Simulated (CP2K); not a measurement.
# Inner-shell spectrum of isothiazole, part 3 of 3

Wanted: line positions and strengths at the S L₂,₃ and N K edges of isothiazole.

CP2K 2026.2; core excitations of isothiazole by linear-response TDDFT with core-valence separation.

So far. Step 8 (Another basis, S L₂,₃ edge): The lowest line over the strength cut lies at 163.60 eV, against 164.54 eV (PBEh(45%), aug-cc-pVDZ). Step 9 (Another basis, N K edge): Against PBEh(45%) in aug-cc-pVDZ, the leading line moves by -0.45 eV, to 394.89 eV.

## 10. Another input, S L₂,₃ edge

Level of this step: core excitations by linear-response TDDFT with core-valence separation, all-electron GAPW, PBEh(45%), spin-orbit coupling (CP2K).

In this try the input is made faulty on purpose, to show what that does.

Input file run.inp:

```
&GLOBAL
  PROJECT mol
  RUN_TYPE ENERGY
  PRINT_LEVEL LOW
  PREFERRED_DIAG_LIBRARY SCALAPACK
&END GLOBAL
&FORCE_EVAL
  &DFT
    BASIS_SET_FILE_NAME EMSL_BASIS_SETS
    POTENTIAL_FILE_NAME POTENTIAL
    AUTO_BASIS RI_XAS MEDIUM
    CHARGE 0
    &MGRID
      CUTOFF 300
      REL_CUTOFF 50
      NGRIDS 5
    &END MGRID
    &QS
      METHOD GAPW
    &END QS
    &POISSON
      PERIODIC NONE
      PSOLVER WAVELET
    &END POISSON
    &SCF
      SCF_GUESS ATOMIC
      EPS_SCF 1.0E-07
      MAX_SCF 3
    &END SCF
    &RELATIVISTIC
      METHOD ZORA
      ZORA_TYPE MP
      TRANSFORMATION ATOM
    &END RELATIVISTIC
    &XC
      &XC_FUNCTIONAL
        &HYB_GGA_XC_PBEH
          _BETA 0.45
        &END HYB_GGA_XC_PBEH
      &END XC_FUNCTIONAL
      &HF
        FRACTION 0.45
        &MEMORY
          MAX_MEMORY 3600
        &END MEMORY
      &END HF
    &END XC
    &XAS_TDP
      &DONOR_STATES
        DEFINE_EXCITED BY_INDEX
        ATOM_LIST 4
        STATE_TYPES 2p
        N_SEARCH 9
        LOCALIZE
      &END DONOR_STATES
      TAMM_DANCOFF T
      N_EXCITED 16
      EXCITATIONS RCS_SINGLET
      EXCITATIONS RCS_TRIPLET
      SOC
      GRID S 150 200
      &KERNEL
        RI_REGION 3
        &XC_FUNCTIONAL
          &HYB_GGA_XC_PBEH
            _BETA 0.45
          &END HYB_GGA_XC_PBEH
        &END XC_FUNCTIONAL
        &EXACT_EXCHANGE
          FRACTION 0.45
        &END EXACT_EXCHANGE
      &END KERNEL
    &END XAS_TDP
    &LOCALIZE
    &END LOCALIZE
  &END DFT
  &SUBSYS
    &CELL
      ABC 12 12 12
      PERIODIC NONE
    &END CELL
    &TOPOLOGY
      &CENTER_COORDINATES
      &END CENTER_COORDINATES
    &END TOPOLOGY
    &COORD
      C    -0.393113   -0.630881   -0.102157
      C     1.001408   -0.487887    0.118711
      N     1.459828    0.755712    0.272300
      S     0.185272    1.801661    0.150166
      C    -1.005034    0.606614   -0.110656
      H    -0.908561   -1.577513   -0.244981
      H     1.715975   -1.309798    0.172317
      H    -2.055776    0.842092   -0.255702
    &END COORD
    &KIND C
      BASIS_SET aug-cc-pVDZ
      POTENTIAL ALL
    &END KIND
    &KIND N
      BASIS_SET aug-cc-pVDZ
      POTENTIAL ALL
    &END KIND
    &KIND S
      BASIS_SET aug-cc-pVDZ
      POTENTIAL ALL
    &END KIND
    &KIND H
      BASIS_SET aug-cc-pVDZ
      POTENTIAL ALL
    &END KIND
  &END SUBSYS
&END FORCE_EVAL
```

Command:

```
$ OMP_NUM_THREADS=2 cp2k.psmp -i run.inp -o run.out
```

Numbers of over 12 decimals in the logs are rounded to 6 here.

Output:

```text
[banner, memory and clock lines left out]
 [... set-up lines ...]
 [... banner ...]
 TOTAL NUMBERS AND MAXIMUM NUMBERS
  Total number of            - Atomic kinds:                                   4
                             - Atoms:                                          8
                             - Shell sets:                                    55
                             - Shells:                                        62
                             - Primitive Cartesian functions:                113
                             - Cartesian basis functions:                    156
                             - Spherical basis functions:                    146
  Maximum angular momentum of the orbital basis functions:                     2
 SCF PARAMETERS         Density guess:                                    ATOMIC
                        max_scf:                                               3
                        max_scf_history:                                       0
                        max_diis:                                              4
                        eps_scf:                                        1.00E-07
                        eps_scf_history:                                0.00E+00
                        eps_diis:                                       1.00E-01
                        eps_eigval:                                     1.00E-05
                        level_shift [a.u.]:                             0.000000
                        Mixing method:                           DIRECT_P_MIXING
                        No outer SCF
 Extrapolation method: initial_guess
 Number of electrons:                                                         44
 Number of occupied orbitals:                                                 22
 Number of molecular orbitals:                                                22
 Number of orbital functions:                                                146
 Number of independent orbital functions:                                    146
 SCF WAVEFUNCTION OPTIMIZATION
  Step     Update method      Time    Convergence         Total energy    Change
     1 P_Mix/Diag. 0.40E+00    8.7     0.92794490      -571.8926965767 -5.72E+02
     2 P_Mix/Diag. 0.40E+00    1.7     0.60013905      -571.1274660829  7.65E-01
     3 P_Mix/Diag. 0.40E+00    1.6     0.39187231      -570.7751868976  3.52E-01
  Leaving inner SCF loop after reaching     3 steps.
  Electronic density on regular grids:        -29.6607023652       14.3392976348
  Core density on regular grids:               44.0000000000       -0.0000000000
  Hard and soft densities (Lebedev):         -179.9837420126     -165.6444444874
  Total Rho_soft + Rho1_hard - Rho1_soft      -43.9999998903
  Total charge density (r-space):               0.0000001097
  Total Rho_soft + Rho0_soft (g-space):         0.0000002393
  Overlap energy of the core charge distribution:               5.77625e-06
  Self energy of the core charge distribution:               -311.312731
  Core Hamiltonian energy:                                   -258.870368
  Hartree energy:                                              99.952749
  Exchange-correlation energy:                                 -8.304887
  Hartree-Fock Exchange energy:                               -21.603710
  GAPW| Exc from hard and soft atomic rho1:                   -19.586282
  GAPW| local Eh = 1 center integrals:                        -51.049964
  Total energy:                                              -570.775187
 *******************************************************************************
 *   ___                                                                       *
 *  /   \                                                                      *
 * [ABORT]                                                                     *
 *  \___/     SCF run NOT converged. To continue the calculation regardless,   *
 *    |             please set the keyword IGNORE_CONVERGENCE_FAILURE.         *
 *  O/|                                                                        *
 * /| |                                                                        *
 * / \                                                            qs_scf.F:702 *
 *******************************************************************************
```

Wall time 14 s (2 threads of Arm Neoverse V2, shared host); peak memory 1.2 GiB.

No converged result was reached; the numbers in the log don't describe the system.

The fault put into the input: the SCF is cut at three steps.

## 11. The S L₂,₃ edge level by level

| level | exact exchange (%) | S4 (eV) |
| --- | --- | --- |
| PBEh(45%) | 45 | 164.6 |
| PBEh(45%) + GW2X | 45 | 167.6 |

First maxima of the broadened partial spectra.

## 12. The N K edge level by level

| level | exact exchange (%) | N3 (eV) |
| --- | --- | --- |
| PBE | 0 | 379.89 |
| PBEh(45%) | 45 | 395.34 |
| PBEh(45%) + GW2X | 45 | 399.59 |

Leading lines.

## 13. Outcome

- N 1s ionisation energy, PBEh(45%) + GW2X: N3 405.53 eV
- S L₂,₃ edge, leading lines, PBEh(45%) + GW2X: S4 169.05 eV
- N K edge, leading lines, PBEh(45%) + GW2X: N3 399.59 eV

In words: At the N K edge the leading line of N3 moves from 379.9 eV (PBE) to 395.3 eV (PBEh(45%)); with GW2X it lies at 399.6 eV (PBEh(45%)). Lines are vertical, at one geometry, with no vibrational structure. GW2X ionisation energies and lines can be off by 1 to 2 eV either way, and a good line position may hide errors that cancel. Rydberg lines, and the discretised continuum above threshold, depend on the basis and the box.

[Banner, clock and machine lines of the logs are left out without a mark of their own.]

[Logs are printed without paths, hosts, clocks, repeated set-up lines and the standing remarks that a program may print on its own settings, such as how far it seeks lower states.]

[Hosts, paths, dates, database ids (printed as entryN), source tags and the programs' standing remarks are cut or masked in the printed files.]
